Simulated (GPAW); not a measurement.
## Sc2CCl2 MXene monolayer: simulated STM images

Wanted: filled- and empty-state images of Sc2CCl2 MXene monolayer, with its work function.

Method: GPAW, PAW setups; layer in a repeated cell with vacuum, relaxation of atoms and in-plane cell, in the first sound run; inputs show where later runs differ, in GPAW 26.7.0.

Most raw output is cut from this account.

### 1. The starting structure

The cell holds 5 atoms: 2 Cl, 2 Sc and 1 C. Cell: a = 3.226 Å, b = 3.226 Å, c = 24.029 Å, α = 90.0°, β = 90.0°, γ = 120.0°. Vacuum lies along c.

### 2. Relaxation

Forces are removed first; all later runs use this geometry.

run.py reads:

```python
import json
import numpy as np
from ase import Atoms
from ase.filters import FrechetCellFilter
from ase.optimize import BFGS
from gpaw import GPAW, PW

slab = Atoms(
    ['Cl', 'Sc', 'C', 'Sc', 'Cl'],
    positions=[
        [-0.00000, 1.86258, 9.00000],
        [1.61304, 0.93129, 10.74164],
        [0.00000, 0.00000, 12.01456],
        [-0.00000, 1.86258, 13.28749],
        [1.61304, 0.93129, 15.02913]],
    cell=[[3.22608, 0.0, 0.0], [-1.61304, 2.79387, 0.0], [0.0, 0.0, 24.0291]],
    pbc=[True, True, True])

slab.calc = GPAW(mode=PW(600), xc='PBE', kpts={'size': (12, 12, 1), 'gamma': True},
                 occupations={'name': 'fermi-dirac', 'width': 0.05}, nbands='160%',
                 convergence={'density': 1e-05}, maxiter=200,
                 symmetry={'tolerance': 1e-3}, txt='slab.txt')
result = {}
# The in-plane cell is free; stress needs a cell that repeats along all three vectors
path = []
opt = BFGS(FrechetCellFilter(slab, mask=[1, 1, 0, 0, 0, 1]), maxstep=0.2)
opt.attach(lambda: path.append((slab.get_potential_energy(), slab.positions.tolist(), slab.get_forces().tolist())))
result['relaxed'] = bool(opt.run(fmax=0.02, steps=45))
result['path'] = path
result['cell'] = slab.cell.tolist()
print('in-plane lattice', slab.cell.cellpar().round(4)[[0, 1, 5]])
energy = slab.get_potential_energy()
fermi = slab.calc.get_fermi_level()
v = slab.calc.get_electrostatic_potential().mean((0, 1)) - fermi
n = slab.calc.get_pseudo_density().mean((0, 1))
L = slab.cell[2, 2]
z = np.arange(len(v)) * L / len(v)
low, high = slab.positions[:, 2].min(), slab.positions[:, 2].max()
below, above = np.interp([low - 6.8, high + 6.8], z, v)
slopes = [np.interp(x, z, np.gradient(v, z)) for x in (low - 6.8, high + 6.8)]
eps = np.array([[slab.calc.get_eigenvalues(k, s) for k in range(len(slab.calc.get_ibz_k_points()))]
                for s in range(slab.calc.get_number_of_spins())]) - fermi
top, bottom = eps[eps < 0].max(), eps[eps > 0].min()
dipole = slab.get_dipole_moment()[2]
print(f'energy {energy:.4f} eV, Fermi level {fermi:.4f} eV, dipole {dipole:.5f} e A')
print(f'potential 6.8 A off the faces, from the Fermi level: lower {below:.4f} eV, upper {above:.4f} eV')
print(f'slope of the potential there: lower {slopes[0]:.5f}, upper {slopes[1]:.5f} eV/A')
print(f'nearest levels on the mesh: {top:.4f} and {bottom:.4f} eV')
print('magnetic moment', round(slab.get_magnetic_moment(), 3))
result.update(energy=energy, fermi=fermi, dipole=dipole, below=below, above=above, slopes=slopes, edges=[top, bottom],
              z=z.tolist(), v=v.tolist(), n=n.tolist(), positions=slab.positions.tolist(),
              forces=slab.get_forces(apply_constraint=False).tolist(), moments=slab.get_magnetic_moments().tolist())
json.dump(result, open('result.json', 'w'))
```

Run with:

```console
$ OMP_NUM_THREADS=1 OPENBLAS_NUM_THREADS=1 python run.py
```

Elapsed: 15 min, on 1 thread of Arm Neoverse V1, shared host; peak memory 0.52 GiB.

This step gave:

```yaml
dipole_along_the_normal: 4.60e-4 e·Å
levels_nearest_the_fermi_level_on_the_mesh: -0.4484, 0.4443 eV from the Fermi level
```

The electrostatic potential energy of an electron (without an applied field's), less the Fermi level, planar mean oscillates, so the rows of the table below give means over windows of 1.72 Å about each position, cut where the curve ends. Its maxima inside the range that stand out by 2 % of the span (Å: eV): 9.9: -2.69, 11.6: -4.10, 12.4: -4.10, 14.2: -2.70. Its minima: 9.1: -15.4, 10.8: -12.7, 12.0: -8.13, 13.2: -12.7, 14.9: -15.4.

The electrostatic potential energy of an electron (without an applied field's), less the Fermi level, planar mean by z; means over each step:

```tsv
z (Å)	electrostatic potential energy of an electron (without an applied field's), less the Fermi level, planar mean (eV)
0.86	5.51
2.58	5.52
4.30	5.52
6.02	5.51
7.74	4.21
9.46	-7.54
11.18	-8.24
12.90	-8.20
14.62	-7.39
16.34	4.41
18.06	5.51
19.78	5.51
21.50	5.51
23.22	5.51
```

The pseudo valence density, planar mean oscillates, so the rows of the table below give means over windows of 1.37 Å about each position, cut where the curve ends. Its maxima inside the range that stand out by 2 % of the span (Å: e/Å³): 9.4: 0.487, 10.8: 1.11, 12.0: 0.434, 13.2: 1.11, 14.6: 0.487. Its minima: 10.0: 0.288, 11.5: 0.410, 12.5: 0.410, 14.1: 0.288.

The pseudo valence density, planar mean by z; means over each step:

```tsv
z (Å)	pseudo valence density, planar mean (e/Å³)
4.79	2.9e-6
6.17	2.7e-4
7.54	0.0298
8.91	0.389
10.28	0.600
11.65	0.502
13.02	0.714
14.39	0.403
15.76	0.204
17.12	0.00345
18.50	3.4e-5
```

The relaxation lowered the energy of the cell by 0.536 eV (energies extrapolated to zero smearing; the optimiser's log prints free energies). The largest force left on a free atom is 0.0033 eV/Å.

### 3. Plane waves, PBE

With the geometry fixed, the planar mean of the potential gives the vacuum level on each side.

This step: GPAW, PAW setups; slab in vacuum (GPAW 26.7.0).

The cell differs from the one that the last finished run ended in (c 24.029 → 23.800 Å).

run.py reads:

```python
import json
import numpy as np
from ase import Atoms
from ase.dft.stm import STM
from gpaw import GPAW, PW

slab = Atoms(
    ['Cl', 'Sc', 'C', 'Sc', 'Cl'],
    positions=[
        [-0.00000, 1.98702, 9.00000],
        [1.72081, 0.99351, 10.67011],
        [0.00000, 0.00000, 11.90014],
        [-0.00000, 1.98702, 13.13018],
        [1.72081, 0.99351, 14.80029]],
    cell=[[3.44162, -0.0, 0.0], [-1.72081, 2.98053, 0.0], [0.0, 0.0, 23.8003]],
    pbc=[True, True, False])

slab.calc = GPAW(mode=PW(500), xc='PBE', kpts={'size': (12, 12, 1), 'gamma': True},
                 occupations={'name': 'fermi-dirac', 'width': 0.05}, nbands='160%',
                 convergence={'density': 1e-05}, maxiter=200,
                 poissonsolver={'dipolelayer': 'xy'},
                 symmetry={'tolerance': 1e-3}, txt='slab.txt')
result = {}
energy = slab.get_potential_energy()
fermi = slab.calc.get_fermi_level()
v = slab.calc.get_electrostatic_potential().mean((0, 1)) - fermi
n = slab.calc.get_pseudo_density().mean((0, 1))
L = slab.cell[2, 2]
z = np.arange(len(v)) * L / len(v)
low, high = slab.positions[:, 2].min(), slab.positions[:, 2].max()
below, above = np.interp([low - 6.8, high + 6.8], z, v)
slopes = [np.interp(x, z, np.gradient(v, z)) for x in (low - 6.8, high + 6.8)]
eps = np.array([[slab.calc.get_eigenvalues(k, s) for k in range(len(slab.calc.get_ibz_k_points()))]
                for s in range(slab.calc.get_number_of_spins())]) - fermi
top, bottom = eps[eps < 0].max(), eps[eps > 0].min()
dipole = slab.get_dipole_moment()[2]
print(f'energy {energy:.4f} eV, Fermi level {fermi:.4f} eV, dipole {dipole:.5f} e A')
print(f'potential 6.8 A off the faces, from the Fermi level: lower {below:.4f} eV, upper {above:.4f} eV')
print(f'slope of the potential there: lower {slopes[0]:.5f}, upper {slopes[1]:.5f} eV/A')
print(f'nearest levels on the mesh: {top:.4f} and {bottom:.4f} eV')
print('magnetic moment', round(slab.get_magnetic_moment(), 3))
result.update(energy=energy, fermi=fermi, dipole=dipole, below=below, above=above, slopes=slopes, edges=[top, bottom],
              z=z.tolist(), v=v.tolist(), n=n.tolist(), positions=slab.positions.tolist(),
              forces=slab.get_forces(apply_constraint=False).tolist(), moments=slab.get_magnetic_moments().tolist())

# Images need the states of the whole zone, up to time reversal
slab.calc = slab.calc.fixed_density(symmetry={'point_group': False}, txt='states.txt', nbands='220%',
                                    convergence={'bands': 'CBM+0.8'})
stm = STM(slab)
result['stm'] = []
for bias in [-0.5, 0.5]:
    height = high + 3.5
    current = stm.get_averaged_current(bias, height)
    x, y, h = stm.scan(bias, current)
    i, f = divmod(height / L * stm.ldos.shape[2], 1)
    I = abs((1 - f) * stm.ldos[:, :, int(i)] + f * stm.ldos[:, :, int(i) + 1])
    print(f'bias {bias} V: mean current at 3.5 A {current:.4e}, corrugation {np.ptp(h):.4f} A')
    result['stm'].append(dict(bias=bias, current=current, h=(h - high).tolist(), I=I.tolist()))
json.dump(result, open('result.json', 'w'))
```

Wall time 7.3 min (1 thread); peak memory 0.79 GiB.

Numbers from this step:

```
dipole along the normal                    : -1.33e-4 e·Å
levels nearest the Fermi level on the mesh : -0.4484, 0.4444 eV from the Fermi level
upper work function                        : 5.516 eV
lower work function                        : 5.513 eV
corrugation 0.5                            : 0.8303 Å
upper ionisation energy                    : 5.965 eV
```

The electrostatic potential energy of an electron (without an applied field's), less the Fermi level, planar mean oscillates, so the rows of the table below give means over windows of 1.62 Å about each position, cut where the curve ends. Its maxima inside the range that stand out by 2 % of the span (Å: eV): 9.8: -2.73, 11.4: -4.05, 12.4: -4.05, 14.0: -2.73. Its minima: 9.0: -15.3, 10.7: -12.8, 11.9: -8.13, 13.1: -12.8, 14.8: -15.3.

Table of electrostatic potential energy of an electron (without an applied field's), less the Fermi level, planar mean by z; means over each step:

```tsv
z (Å)	electrostatic potential energy of an electron (without an applied field's), less the Fermi level, planar mean (eV)
0.81	5.51
2.43	5.51
4.05	5.51
5.67	5.51
7.29	5.14
8.91	-6.48
10.53	-7.90
12.15	-6.27
13.77	-7.44
15.39	-3.18
17.01	5.45
18.63	5.52
20.25	5.52
21.87	5.52
23.49	5.52
```

The pseudo valence density, planar mean oscillates, so the rows of the table below give means over windows of 1.33 Å about each position, cut where the curve ends. Its maxima inside the range that stand out by 2 % of the span (Å: e/Å³): 9.3: 0.487, 10.7: 1.11, 11.8: 0.432, 13.1: 1.11, 14.5: 0.487. Its minima: 9.9: 0.284, 11.4: 0.408, 12.4: 0.408, 13.9: 0.284.

Pseudo valence density, planar mean against z; means over each step:

```tsv
z (Å)	pseudo valence density, planar mean (e/Å³)
4.66	2.6e-6
5.99	2.1e-4
7.32	0.0202
8.64	0.354
9.98	0.516
11.30	0.599
12.64	0.660
13.96	0.459
15.30	0.311
16.62	0.0127
17.95	1.3e-4
19.29	1.7e-6
```

Tip height over the top atom over a1 and a2. Sample bias 0.5 V, constant current at the mean current 3.5 Å over the top atom.

Ten even steps from '0' (2.89 Å) to '9' (3.72 Å):
```
776666666666666677
766655544455566677
766544333344566777
765432212234567777
765421001245677777
765320002356778887
764310013467888888
764321234678899988
764322346788999988
765434567889999988
765445678899999988
765556788999999988
766667789999999987
766677889999999887
766777889999998877
777777888888888777
777777788888877777
777777777777777777
```
Columns: a1 from 0 to 0.944; rows upwards: a2 from 0 to 0.944.

Local density of states summed over the bias window over a1 and a2. Sample bias 0.5 V, constant height 3.5 Å over the top atom.

Ten even steps from '_' (0.17 × 1e-8 arbitrary) to '@' (3.40 × 1e-8 arbitrary):
```
====----------------------------====
==------::::::::::::::::::------====
==----::::............::::----======
==--::::..__________..::::--========
==--::..____________..::--====++++==
==--::..__________..::--==++++++++++
==--::..________..::--==++********++
==--::..______..::--==++**######**++
==--::..____..::--==++**##%%%%##**++
==--::......::--==++##%%%%@@%%%%##++
==--::::::::--==++**%%@@@@@@@@%%**++
==--::::::--==++**##%%@@@@@@%%##**++
==--------==++**##%%@@@@@@@@%%##**++
==------====++**##%%%%@@%%%%##**++==
==----====++++**####%%%%####**++++==
==========++++******##******++++====
============++++++++++++++++========
====================================
```
Columns: a1 from 0 to 0.944; rows upwards: a2 from 0 to 0.944.

The layer is gapped, so the Fermi level lies somewhere inside the gap, set by smearing and numerics, and these work functions are no property of the material; the band edges below the vacuum level are. The potential is flat to 4.2e-5 eV/Å where it is read, so the vacuum is wide enough. At -0.5 V the search found no usable constant-current contour near the set height, so the printed corrugation is no image; it is left out.

### 4. A changed run

One more run, with changed settings.

run.py: that of step 3 with these lines changed.

```diff
@@ -3,3 +3,2 @@
 from ase import Atoms
-from ase.dft.stm import STM
 from gpaw import GPAW, PW
@@ -17,5 +16,5 @@
 
-slab.calc = GPAW(mode=PW(500), xc='PBE', kpts={'size': (12, 12, 1), 'gamma': True},
+slab.calc = GPAW(mode=PW(500), xc='PBE', kpts={'size': (1, 1, 1), 'gamma': True},
                  occupations={'name': 'fermi-dirac', 'width': 0.05}, nbands='160%',
-                 convergence={'density': 1e-05}, maxiter=200,
+                 convergence={'density': 1e-05}, maxiter=100,
                  poissonsolver={'dipolelayer': 'xy'},
@@ -44,16 +43,2 @@
               forces=slab.get_forces(apply_constraint=False).tolist(), moments=slab.get_magnetic_moments().tolist())
-
-# Images need the states of the whole zone, up to time reversal
-slab.calc = slab.calc.fixed_density(symmetry={'point_group': False}, txt='states.txt', nbands='220%',
-                                    convergence={'bands': 'CBM+0.8'})
-stm = STM(slab)
-result['stm'] = []
-for bias in [-0.5, 0.5]:
-    height = high + 3.5
-    current = stm.get_averaged_current(bias, height)
-    x, y, h = stm.scan(bias, current)
-    i, f = divmod(height / L * stm.ldos.shape[2], 1)
-    I = abs((1 - f) * stm.ldos[:, :, int(i)] + f * stm.ldos[:, :, int(i) + 1])
-    print(f'bias {bias} V: mean current at 3.5 A {current:.4e}, corrugation {np.ptp(h):.4f} A')
-    result['stm'].append(dict(bias=bias, current=current, h=(h - high).tolist(), I=I.tolist()))
 json.dump(result, open('result.json', 'w'))
```

Elapsed: 7 s, on 1 thread; peak memory 0.2 GiB.

The run finished. A setting was moved off its sound value on purpose, so it serves as a test and not as the result.

The fault put into the input: one k-point (kpts = [1, 1]).

The two runs compared:

```tsv
quantity	this run	sound run	difference
upper work function (eV)	5.5984	5.5162	0.0822
lower work function (eV)	5.5955	5.5133	0.0822
upper ionisation energy (eV)	6.8622	5.9646	0.898
```

The two runs differ clearly in the upper ionisation energy: 6.86 eV against 5.96 eV.

### 5. Summary of results

```
work function, both faces (Fermi level placed in the gap by the smearing)        : 5.52 eV
ionisation energy from the upper face (highest filled level on the mesh)         : 5.96 eV
electron affinity from the upper face (lowest empty Kohn-Sham level on the mesh) : 5.07 eV
dipole along the normal                                                          : -1.3e-4 e Å
corrugation at 0.5 V                                                             : 0.830 Å
```

What this shows: At 0.5 V the tip height varies by 0.83 Å over the cell. Negative sample bias images filled states, positive bias empty ones. The levels nearest the Fermi level on the mesh lie 0.893 eV apart, so the slab is gapped there: the smearing puts the Fermi level inside the gap, and from either face the ionisation energy is the work function plus 0.45 eV. Both are Kohn-Sham levels on the mesh, and semilocal gaps are too small, so the affinity tends to come out too large and the ionisation energy too small. The images are of Tersoff-Hamann type: an s-wave tip, no tip-sample forces, heights closer than in a microscope. The starting lattice was a guess from atomic radii; the relaxation moved it by 7 %. Biases count from a Fermi level whose place in the gap is arbitrary, so only their reach past the band edges has a meaning. The layer's cell and atoms come from the relaxation; spin-orbit coupling and temperature are left out.

[Logs are printed without paths, hosts, clocks, repeated set-up lines and the standing remarks that a program may print on its own settings, such as how far it seeks lower states.]

[Hosts, paths, dates, database ids (printed as entryN), source tags and the programs' standing remarks are cut or masked in the printed files.]
